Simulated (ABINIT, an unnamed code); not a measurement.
## How the form of the self-energy moves the gap of CsTlF3 (Fm-3m)

Aim: compare treatments of exchange, screening and correlation for the gap of CsTlF3 (Fm-3m).

Main program and level: ABINIT 10.8.3; LDA and many-body steps on it, plane waves.

**1. Set-up**

The structure is cubic, space group Fm-3m (No. 225). Conventional cell: a = 9.560 Å, b = 9.560 Å, c = 9.560 Å, α = 90.00°, β = 90.00°, γ = 90.00°. Nearest to Cs lie 12 F at 3.39 Å. Nearest to Tl lie 6 F at 2.60 Å. Tl has 6 F at 2.18 Å nearest. F has 2 Tl at 2.18 to 2.60 Å and 4 Cs at 3.39 Å nearest. Farther neighbours and most contacts between anions are not listed.

Coordinates:

```cif
data_structure
_symmetry_space_group_name_H-M 'P 1'
_symmetry_Int_Tables_number 1
_cell_length_a 6.7599
_cell_length_b 6.7599
_cell_length_c 6.7599
_cell_angle_alpha 60.000
_cell_angle_beta 60.000
_cell_angle_gamma 60.000
_cell_volume 218.43
loop_
_atom_site_label
_atom_site_type_symbol
_atom_site_fract_x
_atom_site_fract_y
_atom_site_fract_z
_atom_site_occupancy
Cs1 Cs 0.75000 0.75000 0.75000 1
Cs2 Cs 0.25000 0.25000 0.25000 1
Tl3 Tl 0.50000 0.50000 0.50000 1
Tl4 Tl 0.00000 0.00000 0.00000 1
F5 F 0.77234 0.22766 0.22766 1
F6 F 0.22766 0.22766 0.77234 1
F7 F 0.22766 0.77234 0.77234 1
F8 F 0.22766 0.77234 0.22766 1
F9 F 0.77234 0.22766 0.77234 1
F10 F 0.77234 0.77234 0.22766 1
```

The cell and positions are those that the Materials Project relaxed with its own functionals (PBE, PBE+U or r2SCAN), kept fixed. Spin-orbit coupling is left out unless a step names it.

**2. Empty states on the mesh, 2×2×2 mesh, 479 bands**

This step: ABINIT 10.8.3; DFT, LDA, plane waves, norm-conserving pseudopotentials.

The sums over transitions need many empty states on a uniform mesh; this step solves for them.

run.abi reads:

```
acell 3*1.0 Angstrom
rprim 
  -0.000000000000 4.779973250000 4.779973250000
  4.779973250000 -0.000000000000 4.779973250000
  4.779973250000 4.779973250000 0.000000000000
ntypat 3
znucl 55 81 9
natom 10
typat 1 1 2 2 3 3 3 3 3 3
xred 
  0.750000000000 0.750000000000 0.750000000000
  0.250000000000 0.250000000000 0.250000000000
  0.500000000000 0.500000000000 0.500000000000
  0.000000000000 0.000000000000 0.000000000000
  0.772340010000 0.227659990000 0.227659990000
  0.227659990000 0.227659990000 0.772340010000
  0.227659990000 0.772340010000 0.772340010000
  0.227659990000 0.772340010000 0.227659990000
  0.772340010000 0.227659990000 0.772340010000
  0.772340010000 0.772340010000 0.227659990000
pp_dirpath "pseudos"
pseudos "Cs.upf, Tl.upf, F.upf"
ecut 36
ngkpt 2 2 2
nshiftk 1
shiftk 0 0 0
kptopt 1
chksymbreak 0
iscf -2
irdden 1
istwfk *1
nband 479
nbdbuf 42
tolwfr 1e-09
nstep 60
prtvol 0
indata_prefix "in"
outdata_prefix "out"
tmpdata_prefix "tmp"
```

Launch:

```console
OMP_NUM_THREADS=1 mpirun -n 3 abinit run.abi > log
```

Numbers of over 12 decimals in the logs are rounded to 6 here.

What it wrote:

```text
.Version 10.8.3 of ABINIT. v10.8.2 released Aug 2026.

 Symmetries : space group Fm -3 m (#225); Bravais cF (face-center cubic)
[... echo of the input left out ...]
== DATASET  1 ==================================================================
-   mpi_nproc: 3, omp_nthreads: 1 (-1 if OMP is not activated)

--- !DatasetInfo
iteration_state: {dtset: 1, }
dimensions: {natom: 10, nkpt: 3, mband: 479, nsppol: 1, nspinor: 1, nspden: 1, mpw: 15284, }
cutoff_energies: {ecut:  36.0, pawecutdg:  -1.0, }
[...]
3.09647    3.09647    3.12976    3.12980    3.13831    3.13833    3.13851    3.16303
   3.16312    3.16396    3.16732    3.16784    3.16861    3.17116    3.17127    3.17156
   3.17274    3.17450    3.18062    3.18131    3.18247    3.18948    3.20741
 prteigrs : prtvol=0 or 1, do not print more k-points.

== END DATASET(S) ==============================================================
================================================================================

 -outvars: echo values of variables after computation  --------
            nband         479
             nkpt           3
          spgroup         225
 [... the other variables as echoed above ...]

 Calculation completed.
```

The job ended after 13 min (3 MPI ranks of Intel Xeon Platinum 8488C (Sapphire Rapids), shared host; peak memory 0.9 GiB).

This step gave:

| Item | Value |
| --- | --- |
| gap | 2.044 eV |
| k of the valence top | 0.5, 0.5, 0 |
| k of the conduction bottom | 0.5, 0, 0 |
| least direct gap | 2.735 eV |
| k points computed | 3 |
| lowest point of the top converged band, above the valence top | 77.8167 eV |

On this mesh the gap is 2.044 eV.

The density comes from a self-consistent run that is not shown.

**3. Screening, 2×2×2 mesh, 208 bands, screening to 141.5 eV**

The RPA dielectric matrix is built and inverted for each q.

This step: RPA screening on LDA, plane waves, norm-conserving pseudopotentials.

run.abi: that of step 2 with these lines changed.

```diff
@@ -28,10 +28,11 @@
 chksymbreak 0
-iscf -2
-irdden 1
 istwfk *1
-nband 479
-nbdbuf 42
-tolwfr 1e-09
-nstep 60
-prtvol 0
+occopt 1
+irdwfk 1
+optdriver 3
+nband 208
+ecuteps 5.2
+inclvkb 2
+awtr 1
+symchi 1
 indata_prefix "in"
```

Launch:

```console
OMP_NUM_THREADS=1 mpirun -n 4 abinit run.abi > log
```

What it wrote:

```text
.Version 10.8.3 of ABINIT. v10.8.2 released Aug 2026.

 Symmetries : space group Fm -3 m (#225); Bravais cF (face-center cubic)
[... echo of the input left out ...]
== DATASET  1 ==================================================================
-   mpi_nproc: 4, omp_nthreads: 1 (-1 if OMP is not activated)

--- !DatasetInfo
iteration_state: {dtset: 1, }
dimensions: {natom: 10, nkpt: 3, mband: 208, nsppol: 1, nspinor: 1, nspden: 1, mpw: 15284, }
cutoff_energies: {ecut:  36.0, pawecutdg:  -1.0, }
electrons: {nelect:   1.02000000E+02, charge:   0.00000000E+00, occopt:   1.00000000E+00, tsmear:   1.00000000E-02, }

 SCREENING: Calculation of the susceptibility and dielectric matrices

 Based on a program developped by R.W. Godby, V. Olevano, G. Onida, and L. Reining.
 Incorporated in ABINIT by V. Olevano, G.-M. Rignanese, and M. Torrent.
.Using double precision arithmetic ; gwpc =  8

[... cell and pseudopotentials left out ...]
--------------------------------------------------------------------------------

 ==== K-mesh for the wavefunctions ====
 Number of points in the irreducible wedge :     3
[... list of points left out ...]
 Together with 48 symmetry operations and time-reversal symmetry
 yields     8 points in the full Brillouin Zone.

 ==== Q-mesh for the screening function ====
 Number of points in the irreducible wedge :     3
[... list of points left out ...]
 Together with 48 symmetry operations and time-reversal symmetry
 yields     8 points in the full Brillouin Zone.

 setmesh: FFT mesh size selected  =    48x   48x   48
          total number of points  =       110592

 vcoul_init : cutoff-mode = AUXILIARY_FUNCTION
 q-points for optical limit:   1
     1)      0.000010    0.000020    0.000030

- screening: taking advantage of time-reversal symmetry
- Maximum band index for partially occupied states nbvw = 51
- Remaining bands to be divided among processors   nbcw = 157
- Number of bands treated by each node ~39

 Number of electrons calculated from density =  102.0000; Expected =  102.0000
 average of density, n =  0.069199
 r_s =    1.5110
 omega_plasma =   25.3749 [eV]

 calculating chi0 at frequencies [eV] :
  1    0.000000E+00    0.000000E+00
  2    0.000000E+00    2.537489E+01

--------------------------------------------------------------------------------
  q-point number  1        q = ( 0.000000, 0.000000, 0.000000) [r.l.u.]
--------------------------------------------------------------------------------
[... chi0 elements left out ...]
 For q-point:  0.000010 0.000020 0.000030
  dielectric constant =   3.3382
  dielectric constant without local fields =   3.7916

  Average fulfillment of the sum rule on Im[epsilon] for q-point    1 :     46.94  [%]
[... wings left out ...]
  q-point number  2        q = ( 0.500000, 0.000000, 0.000000) [r.l.u.]
--------------------------------------------------------------------------------
[... chi0 elements left out ...]
  Average fulfillment of the sum rule on Im[epsilon] for q-point    2 :     52.66  [%]

 [... 1 further q-points ...]
```

The job ended after 4.1 min (4 MPI ranks; peak memory 3.9 GiB; 17 min of CPU time).

This step gave:

```yaml
eps_infinity_with_local_fields_on_this_mesh_along_the_program_s_q_direction: 3.338
the_same_without_local_fields: 3.792
plasma_frequency: 25.37 eV
plane_waves_in_the_screening_matrix: 869
```

Local fields lower ε∞ by 12 %. On a Γ-centred mesh this coarse the value itself is usually too large, while a short band sum pulls it down.

**4. G0W0, Godby-Needs plasmon pole**

The self-energy is evaluated for the states that the input lists, and the levels follow from it, in one-shot runs by the linearised quasiparticle equation.

This step: G0W0 on LDA, plane waves, norm-conserving pseudopotentials.

run.abi: that of step 3 with these lines changed.

```diff
@@ -31,8 +31,19 @@
 irdwfk 1
-optdriver 3
+optdriver 4
 nband 208
+gwcalctyp 0
+ecutsigx 36
+symsigma 1
+nkptgw 3
+kptgw 
+  0.5000000000 0.5000000000 0.0000000000
+  0.5000000000 0.0000000000 0.0000000000
+  0.0000000000 0.0000000000 0.0000000000
+bdgw 
+  50 53
+  49 54
+  50 55
 ecuteps 5.2
-inclvkb 2
-awtr 1
-symchi 1
+irdscr 1
+ppmodel 1
 indata_prefix "in"
```

What it wrote:

```text
.Version 10.8.3 of ABINIT. v10.8.2 released Aug 2026.

 Symmetries : space group Fm -3 m (#225); Bravais cF (face-center cubic)
[... echo of the input left out ...]
== DATASET  1 ==================================================================
-   mpi_nproc: 4, omp_nthreads: 1 (-1 if OMP is not activated)

--- !DatasetInfo
iteration_state: {dtset: 1, }
dimensions: {natom: 10, nkpt: 3, mband: 208, nsppol: 1, nspinor: 1, nspden: 1, mpw: 15284, }
cutoff_energies: {ecut:  36.0, pawecutdg:  -1.0, }
electrons: {nelect:   1.02000000E+02, charge:   0.00000000E+00, occopt:   1.00000000E+00, tsmear:   1.00000000E-02, }

 SIGMA: Calculation of the GW corrections

 Based on a program developped by R.W. Godby, V. Olevano, G. Onida, and L. Reining.
 Incorporated in ABINIT by V. Olevano, G.-M. Rignanese, and M. Torrent.
.Using double precision arithmetic ; gwpc =  8

[... cell and pseudopotentials left out ...]
--------------------------------------------------------------------------------

 ==== K-mesh for the wavefunctions ====
 Number of points in the irreducible wedge :     3
[... list of points left out ...]
 Together with 48 symmetry operations and time-reversal symmetry
 yields     8 points in the full Brillouin Zone.

 ==== Q-mesh for screening function ====
 Number of points in the irreducible wedge :     3
[... list of points left out ...]
 Together with 48 symmetry operations and time-reversal symmetry
 yields     8 points in the full Brillouin Zone.

 vcoul_init : cutoff-mode = AUXILIARY_FUNCTION
 q-points for optical limit:   1
     1)      0.000010    0.000020    0.000030
 setmesh: FFT mesh size selected  =    72x   72x   72
          total number of points  =       373248

 Number of electrons calculated from density =  102.0000; Expected =  102.0000
 average of density, n =  0.069199
 r_s =    1.5110
 omega_plasma =   25.3749 [eV]

 === KS Band Gaps ===
  >>>> For spin  1
   Minimum direct gap =   2.7351 [eV], located at k-point      :   0.5000  0.0000  0.0000
   Fundamental gap    =   2.0436 [eV], Top of valence bands at :   0.5000  0.5000  0.0000
                                       Bottom of conduction at :   0.5000  0.0000  0.0000
 SIGMA fundamental parameters:
 PLASMON POLE MODEL  1
 number of plane-waves for SigmaX                15185
 number of plane-waves for SigmaC and W            869
 number of plane-waves for wavefunctions         15185
 number of bands                                   208
 number of independent spin polarizations            1
 number of spinorial components                      1
 number of k-points in IBZ                           3
 number of q-points in IBZ                           3
 number of symmetry operations                      48
 number of k-points in BZ                            8
 number of q-points in BZ                            8
 number of frequencies for dSigma/dE                 9
 frequency step for dSigma/dE [eV]                0.25
 number of omega for Sigma on real axis              0
 max omega for Sigma on real axis  [eV]           0.00
 zcut for avoiding poles [eV]                     0.10

 EPSILON^-1 parameters (SCR file):
 dimension of the eps^-1 matrix on file            869
 dimension of the eps^-1 matrix used               869
 number of plane-waves for wavefunctions         15185
 number of bands                                   208
 number of q-points in IBZ                           3
 number of frequencies                               2
 number of real frequencies                          1
 number of imag frequencies                          1

 matrix elements of self-energy operator (all in [eV])

 Perturbative Calculation

--- !SelfEnergy_ee
iteration_state: {dtset: 1, }
kpoint     : [   0.500,    0.500,    0.000, ]
spin       : 1
KS_gap     :    2.768
QP_gap     :    5.084
Delta_QP_KS:    2.316
data: !SigmaeeData |
     Band     E0 <VxcDFT>   SigX SigC(E0)      Z dSigC/dE  Sig(E)    E-E0       E
       50   0.401 -23.521 -29.614   5.341   0.776  -0.289 -24.104  -0.583  -0.182
       51   2.259 -20.339 -23.630   2.980   0.800  -0.249 -20.588  -0.249   2.009
       52   5.027 -19.373 -15.271  -1.562   0.814  -0.229 -17.306   2.067   7.094
       53   6.954 -11.106  -6.854  -2.431   0.852  -0.173  -9.554   1.552   8.506

--- !SelfEnergy_ee
iteration_state: {dtset: 1, }
kpoint     : [   0.500,    0.000,    0.000, ]
spin       : 1
KS_gap     :    2.735
QP_gap     :    4.996
Delta_QP_KS:    2.261
data: !SigmaeeData |
     Band     E0 <VxcDFT>   SigX SigC(E0)      Z dSigC/dE  Sig(E)    E-E0       E
       49   0.049 -22.427 -29.165   5.730   0.763  -0.311 -23.196  -0.769  -0.720
       50   0.049 -22.427 -29.165   5.730   0.763  -0.311 -23.196  -0.769  -0.720
[...]
--- !SelfEnergy_ee
iteration_state: {dtset: 1, }
kpoint     : [   0.000,    0.000,    0.000, ]
spin       : 1
KS_gap     :    5.150
QP_gap     :    7.729
Delta_QP_KS:    2.579
data: !SigmaeeData |
     Band     E0 <VxcDFT>   SigX SigC(E0)      Z dSigC/dE  Sig(E)    E-E0       E
[...]
53   6.904  -9.964  -5.388  -2.723   0.859  -0.164  -8.372   1.591   8.495
       54   6.904  -9.964  -5.388  -2.723   0.859  -0.164  -8.372   1.591   8.495
       55   6.904  -9.964  -5.388  -2.723   0.859  -0.164  -8.372   1.591   8.495

 New Fermi energy :        1.513738E-01 Ha ,    4.119092E+00 eV

 === QP Band Gaps ===
  >>>> For spin  1
   Minimum direct gap =   4.9960 [eV], located at k-point      :   0.5000  0.0000  0.0000
   Fundamental gap    =   4.2192 [eV], Top of valence bands at :   0.5000  0.5000  0.0000
                                       Bottom of conduction at :   0.5000  0.0000  0.0000

== END DATASET(S) ==============================================================
================================================================================

 -outvars: echo values of variables after computation  --------
           etotal      0.0000000000E+00
            nband         208
             nkpt           3
          spgroup         225
 [... the other variables as echoed above ...]

 Calculation completed.
```

Run time: 2.2 min. Hardware: 4 MPI ranks; peak memory 3.1 GiB; 8.9 min of CPU time.

Numbers from this step:

- G0W0 gap on the points computed: 4.220 eV
- starting gap on the mesh: 2.044 eV
- k of the valence top: 0.5, 0.5, 0
- k of the conduction bottom: 0.5, 0, 0
- Z at the valence top: 0.8
- Z at the conduction bottom: 0.829
- least direct G0W0 gap on the computed points: 4.996 eV

The gap on the mesh goes from 2.04 eV to 4.22 eV, a correction of +2.18 eV.

**5. G0W0, von der Linden-Horsch plasmon pole**

run.abi: that of step 4 with these lines changed.

```diff
@@ -47,3 +47,3 @@
 irdscr 1
-ppmodel 1
+ppmodel 3
 indata_prefix "in"
```

What it wrote:

```text
.Version 10.8.3 of ABINIT. v10.8.2 released Aug 2026.

 Symmetries : space group Fm -3 m (#225); Bravais cF (face-center cubic)
[... echo of the input left out ...]
== DATASET  1 ==================================================================
-   mpi_nproc: 4, omp_nthreads: 1 (-1 if OMP is not activated)

--- !DatasetInfo
iteration_state: {dtset: 1, }
dimensions: {natom: 10, nkpt: 3, mband: 208, nsppol: 1, nspinor: 1, nspden: 1, mpw: 15284, }
cutoff_energies: {ecut:  36.0, pawecutdg:  -1.0, }
electrons: {nelect:   1.02000000E+02, charge:   0.00000000E+00, occopt:   1.00000000E+00, tsmear:   1.00000000E-02, }

 SIGMA: Calculation of the GW corrections

 Based on a program developped by R.W. Godby, V. Olevano, G. Onida, and L. Reining.
 Incorporated in ABINIT by V. Olevano, G.-M. Rignanese, and M. Torrent.
.Using double precision arithmetic ; gwpc =  8

[... cell and pseudopotentials left out ...]
--------------------------------------------------------------------------------

 ==== K-mesh for the wavefunctions ====
 Number of points in the irreducible wedge :     3
[... list of points left out ...]
 Together with 48 symmetry operations and time-reversal symmetry
 yields     8 points in the full Brillouin Zone.

 ==== Q-mesh for screening function ====
 Number of points in the irreducible wedge :     3
[... list of points left out ...]
 Together with 48 symmetry operations and time-reversal symmetry
 yields     8 points in the full Brillouin Zone.

 vcoul_init : cutoff-mode = AUXILIARY_FUNCTION
 q-points for optical limit:   1
     1)      0.000010    0.000020    0.000030
 setmesh: FFT mesh size selected  =    72x   72x   72
          total number of points  =       373248

 Number of electrons calculated from density =  102.0000; Expected =  102.0000
[...]
Perturbative Calculation

--- !SelfEnergy_ee
iteration_state: {dtset: 1, }
kpoint     : [   0.500,    0.500,    0.000, ]
spin       : 1
KS_gap     :    2.768
QP_gap     :    5.401
Delta_QP_KS:    2.633
data: !SigmaeeData |
     Band     E0 <VxcDFT>   SigX SigC(E0)      Z dSigC/dE  Sig(E)    E-E0       E
       50   0.401 -23.521 -29.614   5.384   0.874  -0.144 -24.140  -0.619  -0.218
       51   2.259 -20.339 -23.630   2.931   0.888  -0.126 -20.659  -0.320   1.938
       52   5.027 -19.373 -15.271  -1.513   0.893  -0.120 -17.061   2.312   7.339
[...]
--- !SelfEnergy_ee
iteration_state: {dtset: 1, }
kpoint     : [   0.500,    0.000,    0.000, ]
spin       : 1
KS_gap     :    2.735
QP_gap     :    5.310
Delta_QP_KS:    2.575
data: !SigmaeeData |
     Band     E0 <VxcDFT>   SigX SigC(E0)      Z dSigC/dE  Sig(E)    E-E0       E
[...]
--- !SelfEnergy_ee
iteration_state: {dtset: 1, }
kpoint     : [   0.000,    0.000,    0.000, ]
spin       : 1
KS_gap     :    5.150
QP_gap     :    8.010
Delta_QP_KS:    2.860
data: !SigmaeeData |
     Band     E0 <VxcDFT>   SigX SigC(E0)      Z dSigC/dE  Sig(E)    E-E0       E
[...]
54   6.904  -9.964  -5.388  -2.956   0.924  -0.082  -8.467   1.497   8.400
       55   6.904  -9.964  -5.388  -2.956   0.924  -0.082  -8.467   1.497   8.400

 New Fermi energy :        1.520009E-01 Ha ,    4.136155E+00 eV

 === QP Band Gaps ===
  >>>> For spin  1
   Minimum direct gap =   5.3104 [eV], located at k-point      :   0.5000  0.0000  0.0000
   Fundamental gap    =   4.3954 [eV], Top of valence bands at :   0.5000  0.5000  0.0000
                                       Bottom of conduction at :   0.5000  0.0000  0.0000

== END DATASET(S) ==============================================================
================================================================================

 -outvars: echo values of variables after computation  --------
           etotal      0.0000000000E+00
            nband         208
             nkpt           3
          spgroup         225
 [... the other variables as echoed above ...]

 Calculation completed.
```

Run time: 89 s. Hardware: 4 MPI ranks; peak memory 2.8 GiB.

Numbers from this step:

- G0W0 gap on the points computed: 4.396 eV
- starting gap on the mesh: 2.044 eV
- k of the valence top: 0.5, 0.5, 0
- k of the conduction bottom: 0.5, 0, 0
- Z at the valence top: 0.888
- Z at the conduction bottom: 0.902
- least direct G0W0 gap on the computed points: 5.311 eV

Against G0W0 in ABINIT (2×2×2 mesh, 208 bands, screening to 141.5 eV, Godby-Needs plasmon pole), the gap moves by +0.176 eV.

(Continued in part 2 of 2.)

[Paths, hosts, dates, memory and timing lines, banners, echoed tables and standing remarks are left out of the program output.]

[Logs are printed without paths, hosts, clocks, repeated set-up lines and the standing remarks that a program may print on its own settings, such as how far it seeks lower states.]

[Runs of the session that timed out or met a known fault of the program may be left out.]

[Hosts, paths, dates, database ids (printed as entryN), source tags and the programs' standing remarks are cut or masked in the printed files.]

[G0W0 gaps are taken among the corrected bands and points alone; a level outside them can change the order at an edge.]

[Where the unnamed code stands beside ABINIT at settings called matched, ABINIT's density can come from a denser mesh and the files from another edition; pairs whose starting gaps differed by over 0.03 eV were left out, so agreement reads better than it is.]
